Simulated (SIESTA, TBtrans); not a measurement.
# Green-function transport: 13 atomic layers of AlAs(001), As-terminated, between Pt(100) leads (relaxed at zero bias, lead layers held), part 2 of 3

Aim: how much does the transmission of 13 atomic layers of AlAs(001), As-terminated, between Pt(100) leads (relaxed at zero bias, lead layers held) hang on the level of theory, and what does each level cost? The current runs along the third cell vector; the first and last atoms are layers of the leads.

SIESTA 5.4.2 and TBtrans 5.4.2; PBE, numerical atomic orbitals (DZP), PseudoDojo norm-conserving files converted to PSML; other levels are named step by step (the session's first sound run).

So far. Step 2 (Relaxation with the leads held): The path lists 5 of the run's 6 geometries; the energy of the last one is missing from the table. From the first geometry to the last the energy changes by -0.220 eV. Step 3 (Bulk run of the lead): SIESTA lists orbital radii in bohr. The longest on the lead's atoms, 6.39 bohr, is 3.38 Å, so two such orbitals overlap up to 6.77 Å; the nearest atoms of layers two apart are 10.12 Å apart.

### 4. Self-consistent junction, 0 V, case PBE, DZP, periodic

This step: PBE, numerical atomic orbitals (DZP), PseudoDojo norm-conserving files converted to PSML; periodic run of the junction (SIESTA 5.4.2).

System of this step: 13 atomic layers of AlAs(001), As-terminated, between Pt(100) leads as built, then relaxed. The cell holds 39 atoms: 26 Pt, 7 As and 6 Al. Its edges and angles: a = 3.970 Å, b = 3.970 Å, c = 44.773 Å, α = 90.0°, β = 90.0°, γ = 90.0°. Regions: left electrode layer, 8 atoms (8 Pt); scattering region, 23 atoms (10 Pt, 7 As and 6 Al); right electrode layer, 8 atoms (8 Pt). The structure's axis is c.

The junction runs as a periodic cell, and its Hamiltonian is saved for the transmission.

DEV.fdf reads:

```
SystemLabel DEV
NumberOfAtoms 39
NumberOfSpecies 3
%block ChemicalSpeciesLabel
  1 78 Pt
  2 33 As
  3 13 Al
%endblock ChemicalSpeciesLabel
LatticeConstant 1.0 Ang
%block LatticeVectors
  3.970000 0.000000 0.000000
  0.000000 3.970000 0.000000
  0.000000 0.000000 44.772653
%endblock LatticeVectors
AtomicCoordinatesFormat Ang
%block AtomicCoordinatesAndAtomicSpecies
  0.000000 0.000000 0.992500 1
  1.985000 1.985000 0.992500 1
  1.985000 0.000000 2.977500 1
  0.000000 1.985000 2.977500 1
  0.000000 0.000000 4.962500 1
  1.985000 1.985000 4.962500 1
  1.985000 0.000000 6.947500 1
  0.000000 1.985000 6.947500 1
  0.000000 -0.000000 8.957172 1
  1.985000 1.985000 8.901261 1
  1.985000 0.000000 10.863783 1
  0.000000 1.985000 11.021444 1
  -0.000000 0.000000 12.610346 2
  1.985000 0.000000 14.091992 3
  1.985000 1.985000 15.548486 2
  0.000000 1.985000 17.016815 3
  -0.000000 -0.000000 18.477160 2
  1.985000 -0.000000 19.936164 3
  1.985000 1.985000 21.394086 2
  -0.000000 1.985000 22.851859 3
  0.000000 0.000000 24.311000 2
  1.985000 0.000000 25.771186 3
  1.985000 1.985000 27.239599 2
  0.000000 1.985000 28.695956 3
  0.000000 0.000000 30.177688 2
  1.985000 -0.000000 31.768031 1
  0.000000 1.985000 31.926577 1
  0.000000 0.000000 33.836434 1
  1.985000 1.985000 33.893010 1
  1.985000 0.000000 35.858848 1
  0.000000 1.985000 35.839665 1
  0.000000 0.000000 37.825153 1
  1.985000 1.985000 37.825153 1
  1.985000 0.000000 39.810153 1
  0.000000 1.985000 39.810153 1
  0.000000 0.000000 41.795153 1
  1.985000 1.985000 41.795153 1
  1.985000 0.000000 43.780153 1
  0.000000 1.985000 43.780153 1
%endblock AtomicCoordinatesAndAtomicSpecies
XC.Functional GGA
XC.Authors PBE
PAO.BasisSize DZP
PAO.EnergyShift 0.01 Ry
PAO.SplitNorm 0.15
Mesh.Cutoff 300 Ry
ElectronicTemperature 300 K
Spin non-polarized
MaxSCFIterations 200
SCF.MustConverge true
SCF.DM.Tolerance 0.0001
SCF.H.Tolerance 0.001 eV
SCF.Mixer.Method Pulay
SCF.Mixer.Weight 0.05
SCF.Mixer.History 10
WriteMullikenPop 1
%block kgrid.MonkhorstPack
  8 0 0 0.0
  0 8 0 0.0
  0 0 2 0.0
%endblock kgrid.MonkhorstPack
%block TS.Elecs
  Left
  Right
%endblock TS.Elecs
%block TS.Elec.Left
  HS ELEC.TSHS
  DM-init bulk
  chemical-potential Left
  semi-inf-direction -A3
  electrode-position 1
  bulk true
  Eta 0.0001 eV
  Out-of-core false
  tbt.Out-of-core false
%endblock TS.Elec.Left
%block TS.Elec.Right
  HS ELEC.TSHS
  DM-init bulk
  chemical-potential Right
  semi-inf-direction +A3
  electrode-position end -1
  bulk true
  Eta 0.0001 eV
  Out-of-core false
  tbt.Out-of-core false
%endblock TS.Elec.Right
%block TS.ChemPots
  Left
  Right
%endblock TS.ChemPots
%block TS.ChemPot.Left
  mu V/2
  contour.eq
    begin
      C-Left
      T-Left
    end
%endblock TS.ChemPot.Left
%block TS.Contour.C-Left
  part circle
  from -120.0 eV + V/2 to -10 kT + V/2
  points 40
  method g-legendre
%endblock TS.Contour.C-Left
%block TS.Contour.T-Left
  part tail
  from prev to inf
  points 10
  method g-fermi
%endblock TS.Contour.T-Left
%block TS.ChemPot.Right
  mu -V/2
  contour.eq
    begin
      C-Right
      T-Right
    end
%endblock TS.ChemPot.Right
%block TS.Contour.C-Right
  part circle
  from -120.0 eV - V/2 to -10 kT - V/2
  points 40
  method g-legendre
%endblock TS.Contour.C-Right
%block TS.Contour.T-Right
  part tail
  from prev to inf
  points 10
  method g-fermi
%endblock TS.Contour.T-Right
TS.Elecs.Neglect.Principal true
TS.Contours.Eq.Pole 2.5 eV
%block TS.Contours.nEq
  neq
%endblock TS.Contours.nEq
%block TS.Contour.nEq.neq
  part line
  from -|V|/2 - 5 kT to |V|/2 + 5 kT
  delta 0.02 eV
  method mid-rule
%endblock TS.Contour.nEq.neq
Diag.ParallelOverK true
SaveElectrostaticPotential true
DM.UseSaveDM true
SolutionMethod diagon
TS.HS.Save true
```

On the command line:

```sh
OMP_NUM_THREADS=1 mpirun -n 4 siesta DEV.fdf > periodic.scf0.out
```

Log:

```text
[set-up: chosen lines alone; mixer, timer, moment and ruler lines and repeats of a warning are left out throughout]
                           *  WELCOME TO SIESTA  *
reinit: Reading from file DEV.fdf
reinit: System Label: DEV
Semicore shell(s) with  8 electrons included in the valence for Pt
Semicore shell(s) with 10 electrons included in the valence for As
# WARNING: This information might be incomplete!
siesta: System type = bulk
initatomlists: Number of atoms, orbitals, and projectors:     39   698  1066
redata: Spin configuration                          = none
redata: Mesh Cutoff                                 =   300.0000 Ry
redata: Max. number of SCF Iter                     =      200
Total number of electrons:   591.000000
siesta: k-grid: Number of k-points = 77
Attempting to read DM from file... Failed...
InitMesh: MESH = 48 x 48 x 480 = 1105920
InitMesh: Mesh cutoff (required, used) =   300.000   317.657 Ry
[...]
iscf     Eharris(eV)        E_KS(eV)     FreeEng(eV)     dDmax    Ef(eV) dHmax(eV)
   scf:    1   -86547.235416  -104150.222895  -104150.304376  1.004755 -0.079940670.515873
   scf:    2   762378.422798   149519.031218   149518.811840 47.309807 -7.230951**********
   scf:    3  -152300.825848  -103524.522108  -103524.569911 47.449877 -2.061828749.006568
   scf:    4  -111692.218383  -110363.711432  -110363.793874  0.801439 -2.280262384.157033
   scf:    5  -111245.648725  -111092.931539  -111093.022259  0.251911 -2.261198327.061336
   scf:    6  -110218.722562  -112459.681134  -112459.765435  0.536541 -1.545096172.357730
   scf:    7  -113044.067546  -112866.881811  -112866.978496  0.200606 -1.653344 52.120871
   scf:    8  -112406.114560  -112789.734846  -112789.831339  0.271013 -1.956032 87.640168
   scf:    9  -112749.991112  -112774.676730  -112774.776340  0.078616 -2.108300 93.217277
   scf:   10  -112972.357235  -112912.040007  -112912.133326  0.116059 -2.100284 28.200637
   scf:   11  -112860.635404  -112898.339528  -112898.444993  0.281045 -2.615457 49.810173
   scf:   12  -112944.655783  -112932.754227  -112932.858929  0.076690 -2.596980 21.908313
   scf:   13  -112918.448412  -112937.278624  -112937.388473  0.061438 -2.637621 16.454751
   scf:   14  -112931.551583  -112940.522860  -112940.632342  0.054305 -2.696000  9.994039
   scf:   15  -112942.820753  -112942.349364  -112942.458935  0.014538 -2.706307  1.679043
   scf:   16  -112940.861189  -112941.978758  -112942.088577  0.009306 -2.713550  5.138076
   scf:   17  -112942.495980  -112942.420467  -112942.530585  0.009505 -2.728336  0.505502
   scf:   18  -112942.424633  -112942.424956  -112942.535228  0.002299 -2.734289  0.383085
   scf:   19  -112942.426406  -112942.426271  -112942.536584  0.001043 -2.736823  0.313525
   scf:   20  -112942.424205  -112942.425760  -112942.536247  0.001830 -2.740784  0.268538
   scf:   21  -112942.424975  -112942.426047  -112942.536670  0.001006 -2.742427  0.238959
   scf:   22  -112942.428350  -112942.427746  -112942.538601  0.001754 -2.745832  0.113020
   scf:   23  -112942.428370  -112942.428105  -112942.539086  0.000827 -2.746458  0.077897
   scf:   24  -112942.428625  -112942.428485  -112942.539482  0.000884 -2.745272  0.122607
   scf:   25  -112942.428846  -112942.428824  -112942.539894  0.000741 -2.744722  0.049038
   scf:   26  -112942.428919  -112942.428906  -112942.540014  0.000421 -2.744501  0.028549
   scf:   27  -112942.428964  -112942.428948  -112942.540062  0.000274 -2.744167  0.026614
   scf:   28  -112942.428920  -112942.428941  -112942.540077  0.000177 -2.744266  0.020252
   scf:   29  -112942.428943  -112942.428943  -112942.540093  0.000146 -2.744406  0.013682
   scf:   30  -112942.428941  -112942.428944  -112942.540101  0.000118 -2.744432  0.012087
   scf:   31  -112942.428931  -112942.428939  -112942.540105  0.000087 -2.744599  0.012342
   scf:   32  -112942.428907  -112942.428925  -112942.540116  0.000210 -2.744943  0.005335
   scf:   33  -112942.428919  -112942.428922  -112942.540117  0.000054 -2.745036  0.002227
   scf:   34  -112942.428921  -112942.428922  -112942.540118  0.000058 -2.745098  0.002176
   scf:   35  -112942.428922  -112942.428922  -112942.540119  0.000036 -2.745138  0.001611
   scf:   36  -112942.428920  -112942.428921  -112942.540119  0.000026 -2.745143  0.001190
   scf:   37  -112942.428920  -112942.428921  -112942.540119  0.000012 -2.745151  0.000690
SCF Convergence by DM+H criterion
max |DM_out - DM_in|         :     0.0000118638
max |H_out - H_in|      (eV) :     0.0006895103
SCF cycle converged after 37 iterations
[...]
siesta: E_KS(eV) =          -112942.4289
[...]
Max    0.253388    constrained
[...]
siesta: Final energy (eV):
siesta:  Band Struct. =  -18637.648390
siesta:       Kinetic =   41020.166001
siesta:       Hartree =  384193.695208
siesta:         Edftu =       0.000000
siesta:       Eso     =       0.000000
siesta:    Ext. field =       0.000000
siesta:         Exch. =  -20236.425953
siesta:         Corr. =   -1274.498241
siesta:     Bulk bias =       0.000000
siesta:   Exch.-corr. =  -21510.924195
siesta:  Ion-electron = -812760.473280
siesta:       Ion-ion =  296115.107344
siesta:       Ekinion =       0.000000
siesta: D3 dispersion =       0.000000
siesta:         Total = -112942.428921
siesta:         Fermi =      -2.745151
[...]
WARNING: BASIS_ENTHALPY and BASIS_HARRIS_ENTHALPY files are deprecated. They will be removed in future releases.
[...]
Job completed
Job completed
```

It took 14 min on 4 MPI ranks of Arm Neoverse V2, shared host; peak memory 1.7 GiB.

This step gave:

| Property | Result |
| --- | --- |
| free energy | -112942.5401 eV |
| Fermi energy | -2.745 eV |
| orbitals | 698 |
| lead step | 0.003627 eV |

This run is periodic; the leads' self-energies come in only at the next step. Counted from each run's Fermi level, the end layer's on-site energies lie 0.0036 eV from those of the bulk electrode, a small step on average.

### 5. Transmission at zero bias, case PBE, DZP, periodic

This step: PBE, numerical atomic orbitals (DZP), PseudoDojo norm-conserving files converted to PSML; Hamiltonian of the periodic cell between leads' self-energies (TBtrans 5.4.2).

T(E) comes from the Green function of the saved Hamiltonian with both leads attached, energy by energy.

TBT.fdf reads:

```
TS.Voltage 0 eV
TBT.HS DEV.TSHS
%block TBT.k
  14 0 0 0.0
  0 14 0 0.0
  0 0 1 0.0
%endblock TBT.k
%block TBT.Contour.line
  from -1.02 eV to 1.02 eV
  delta 0.04 eV
  method mid-rule
%endblock TBT.Contour.line
TBT.T.Bulk true
TBT.DOS.Gf true
TBT.T.Eig 0
TBT.Elecs.Eta 0.0001 eV
%include DEV.fdf
```

On the command line:

```sh
OMP_NUM_THREADS=1 mpirun -n 4 tbtrans TBT.fdf > periodic.tbt0.out
```

Log:

```text
[set-up: chosen lines alone; mixer, timer, moment and ruler lines and repeats of a warning are left out throughout]
                           *  WELCOME TO TBtrans  *
reinit: Reading from file TBT.fdf
reinit: System Label: DEV
tbt: Number of transport k-points = 100
tbt: Electronic temperature (reference)             =  300.0000 K
tbt: No applied bias
tbt:           >> Electrodes <<
tbt: >> Left
tbt:   Chemical shift                               =    0.000000 eV
tbt:   Electronic temperature                       =  300.000000 K
tbt:   Electrode self-energy imaginary Eta          =  0.1000E-03 eV
tbt: >> Right
tbt:   Chemical shift                               =    0.000000 eV
tbt:   Electronic temperature                       =  300.000000 K
tbt:   Electrode self-energy imaginary Eta          =  0.1000E-03 eV
ts:              >> TBtrans contour <<
 Left principal cell is perfect!
 Right principal cell is perfect!
Region (23): [A]-device
  [ 9 -- 31 ]
  [ 1 -- 8 ]
  [ 9 -- 14 ]
  [ 32 -- 39 ]
  [ 25 -- 31 ]
Region (4): [TRI] device region
tbt: [memory] sum of electrode and sparse: 15.495 MB
tbt: Estimated file size of DEV.TBT.nc: 13.649 MB
[...]
Currents (ensure entire Fermi function window):
Left -> Right, V [V] / I [A]:  0.00000     V /  0.00000     A
Left -> Right, V [V] / P [W]:  0.00000     V /  0.00000     W
```

The job ended after 7.1 min (4 MPI ranks; peak memory 0.24 GiB).

Numbers from this step:

* transmission at the Fermi level: 0.002659
* open channels of the lead: 4.118
* conductance: 0.002131 G₀
* conductance per area: 1.05e12 S/m²

One spin. Table of transmission by energy, zero at the Fermi level:

| energy (eV) | transmission |
| --- | --- |
| -1.000 | 0.00307 |
| -0.920 | 0.00219 |
| -0.800 | 0.00151 |
| -0.720 | 0.00134 |
| -0.600 | 0.00128 |
| -0.520 | 0.00126 |
| -0.440 | 0.00128 |
| -0.320 | 0.00166 |
| -0.240 | 0.00180 |
| -0.160 | 0.00174 |
| -0.040 | 0.00173 |
| 0.000 | 0.00266 |
| 0.040 | 0.00183 |
| 0.160 | 0.00598 |
| 0.240 | 0.00494 |
| 0.320 | 0.00415 |
| 0.440 | 0.00389 |
| 0.520 | 0.00552 |
| 0.600 | 0.0122 |
| 0.720 | 0.0344 |
| 0.800 | 0.0394 |
| 0.880 | 0.0541 |
| 0.920 | 0.0400 |
| 1.000 | 0.0288 |

At the mean Fermi level; k in fractions of b1, b2. Transmission by k, the first 40 of 100 rows:

| k1 | k2 | weight | t |
| --- | --- | --- | --- |
| -0.4286 | 0 | 0.0102 | 0.005145 |
| -0.3571 | 0 | 0.0102 | 0.003639 |
| -0.2857 | 0 | 0.0102 | 0.003807 |
| -0.2143 | 0 | 0.0102 | 0.004391 |
| -0.1429 | 0 | 0.0102 | 0.002762 |
| -0.07143 | 0 | 0.0102 | 0.01332 |
| 0 | 0 | 0.005102 | 0.018 |
| 0.5 | 0 | 0.005102 | 0.005078 |
| -0.4286 | 0.07143 | 0.0102 | 0.003946 |
| -0.3571 | 0.07143 | 0.0102 | 0.002912 |
| -0.2857 | 0.07143 | 0.0102 | 0.001136 |
| -0.2143 | 0.07143 | 0.0102 | 0.005429 |
| -0.1429 | 0.07143 | 0.0102 | 0.02797 |
| -0.07143 | 0.07143 | 0.0102 | 3.17e-4 |
| 0 | 0.07143 | 0.0102 | 0.01215 |
| 0.07143 | 0.07143 | 0.0102 | 3.17e-4 |
| 0.1429 | 0.07143 | 0.0102 | 0.02797 |
| 0.2143 | 0.07143 | 0.0102 | 0.005429 |
| 0.2857 | 0.07143 | 0.0102 | 0.001136 |
| 0.3571 | 0.07143 | 0.0102 | 0.002912 |
| 0.4286 | 0.07143 | 0.0102 | 0.003946 |
| 0.5 | 0.07143 | 0.0102 | 0.002373 |
| -0.4286 | 0.1429 | 0.0102 | 1.30e-4 |
| -0.3571 | 0.1429 | 0.0102 | 1.25e-4 |
| -0.2857 | 0.1429 | 0.0102 | 2.55e-4 |
| -0.2143 | 0.1429 | 0.0102 | 3.55e-4 |
| -0.1429 | 0.1429 | 0.0102 | 0.002336 |
| -0.07143 | 0.1429 | 0.0102 | 0.02139 |
| 0 | 0.1429 | 0.0102 | 0.002678 |
| 0.07143 | 0.1429 | 0.0102 | 0.02139 |
| 0.1429 | 0.1429 | 0.0102 | 0.002336 |
| 0.2143 | 0.1429 | 0.0102 | 3.55e-4 |
| 0.2857 | 0.1429 | 0.0102 | 2.55e-4 |
| 0.3571 | 0.1429 | 0.0102 | 1.25e-4 |
| 0.4286 | 0.1429 | 0.0102 | 1.30e-4 |
| 0.5 | 0.1429 | 0.0102 | 4.35e-5 |
| -0.4286 | 0.2143 | 0.0102 | 2.27e-6 |
| -0.3571 | 0.2143 | 0.0102 | 7.91e-5 |
| -0.2857 | 0.2143 | 0.0102 | 2.75e-4 |
| -0.2143 | 0.2143 | 0.0102 | 6.30e-4 |

Mulliken DOS an atom, one spin over height of the atomic layer and energy from the Fermi level.

Ten even steps from '0' (0.00 states/eV) to '9' (1.24 states/eV), each cell a mean:
```
111000000000001111
111000000000001111
111000000000001111
111000000000001111
111000000000001111
111000000000001111
221000000000001221
321000000000001233
431000000000001344
531000000000001356
641000000000011468
741100000000011479
841100000000011479
851100000000011579
751100000000011567
640100000000010465
640000000000000465
640000000000000465
540000000000000454
540000000000000454
540000000000000454
540000000000001565
```
Columns: height of the atomic layer (Å) from 8.93 to 35.8 (not evenly spaced); rows upwards: energy from the Fermi level (eV) from -1 to 1.

One spin. The open channels of the lead by energy, zero at the Fermi level:

energy (eV), open channels of the lead and a bar from the least value:
```
   -1.000       3.94 #####################
   -0.920       3.94 #####################
   -0.880       3.98 #####################
   -0.800       3.92 #####################
   -0.720       4.00 #####################
   -0.640       4.12 ######################
   -0.600       4.26 ########################
   -0.520       4.26 ########################
   -0.440       4.26 ########################
   -0.360       4.38 #########################
   -0.320       4.53 ##########################
   -0.240       4.79 ############################
   -0.160       4.99 ##############################
   -0.120       4.89 #############################
   -0.040       4.44 #########################
    0.000       4.12 ######################
    0.040       3.74 ###################
    0.120       3.07 #############
    0.160       2.80 ###########
    0.240       2.45 ########
    0.320       2.37 #######
    0.360       1.88 ###
    0.440       1.87 ###
    0.520       1.58 
    0.600       1.62 
    0.640       1.70 #
    0.720       1.78 ##
    0.800       1.70 #
    0.880       1.70 #
    0.920       1.70 #
    1.000       1.70 #
```

One spin; device region. Table of density of states, device by energy, zero at the Fermi level; read off at these points:

energy (eV), density of states, device (states/eV) and a bar from the least value:
```
   -1.000        7.8 ###################
   -0.920        6.5 ##############
   -0.800        6.5 ###############
   -0.720        6.7 ###############
   -0.600        7.4 ##################
   -0.520        7.7 ###################
   -0.440        7.5 ##################
   -0.320        9.4 #########################
   -0.240       10.0 ###########################
   -0.200       10.8 ##############################
   -0.160       10.2 ############################
   -0.040        8.7 ######################
    0.000        9.2 ########################
    0.040        7.5 ##################
    0.080        8.3 #####################
    0.160        7.0 #################
    0.240        6.0 #############
    0.320        5.3 ##########
    0.440        3.0 ##
    0.520        2.7 #
    0.600        2.6 #
    0.720        3.0 ##
    0.800        2.9 ##
    0.920        2.6 #
    1.000        2.4
```

The conductance is 0.00213 G0. That is a thermal mean; T at the Fermi level itself gives 0.00266 G0, and T(E) is not smooth near it. By hand: With G0 = 2e²/h = 77.48 µS, G = 0.00213 × 77.48 µS = 0.165 µS, a resistance of 6.06 MΩ a cell. Per area that is a resistance of 0.955 Ω µm². The largest transmission lies at k = (-0.14, 0.07), 0.028.

(Part 2 of 3 ends here.)

[Logs are printed without paths, hosts, clocks, repeated set-up lines and the standing remarks that a program may print on its own settings, such as how far it seeks lower states.]

[Hosts, paths, dates, database ids (printed as entryN), source tags and the programs' standing remarks are cut or masked in the printed files.]

[The hand estimate by Mott's formula is printed only where it lies within 25 % of the full integral.]
